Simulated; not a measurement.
**What do other settings change for twisted graphene double bilayer, 27.80° (104 atoms)?**

The cell holds 104 atoms: 104 C. Cell: a = 8.870 Å, b = 8.870 Å, c = 24.180 Å, α = 90.0°, β = 90.0°, γ = 120.0°. It derives from C (graphene). Graphene (a = 2.46 Å) under graphene (a = 2.46 Å), double bilayer, commensurate cell of 13 unit cells a layer, twist 27.80 deg; facing planes 3.33, 3.52, 3.33 Å apart as built; 14 Å of vacuum; minimised with a classical potential. Regions: layer 1, 26 atoms (26 C); layer 2, 26 atoms (26 C); layer 3, 26 atoms (26 C); layer 4, 26 atoms (26 C). Vacuum lies along c.

Geometry: as built.

Reference run: Kohn-Sham DFT, PBE+D4, PAW (set soft_2), plane waves, cutoff 420 eV, k-mesh 2×2×1, gaussian smearing of 0.025 eV.

| Quantity | Value |
| --- | --- |
| r.m.s. force component | 0.01108 eV/Å |
| SCF cycles | 9 |
| time | 84 s on 4 threads of Intel Xeon Platinum 8259CL at 2.50GHz (Skylake/Cascade Lake), shared host |

Variants, in no order:
A. support functions medium
B. k-mesh 3×3×1
C. cutoff 600 eV
D. cutoff 200 eV
E. rPW86 exchange with PBE correlation+rVV10

Q: Order the variants from the smallest to the largest r.m.s. change of the forces.

C, A, E, B, D.

```csv
variant,"Δ force, r.m.s. (meV/Å)",share of r.m.s. force (%)
C. cutoff 600 eV,0.078,-
A. support functions medium,0.143,-
E. rPW86 exchange with PBE correlation+rVV10,4.63,-
B. k-mesh 3×3×1,8.67,-
D. cutoff 200 eV,22.7,-
```

[Logs are printed without paths, hosts, clocks, repeated set-up lines and the standing remarks that a program may print on its own settings, such as how far it seeks lower states.]

[Hosts, paths, dates, database ids (printed as entryN), source tags and the programs' standing remarks are cut or masked in the printed files.]
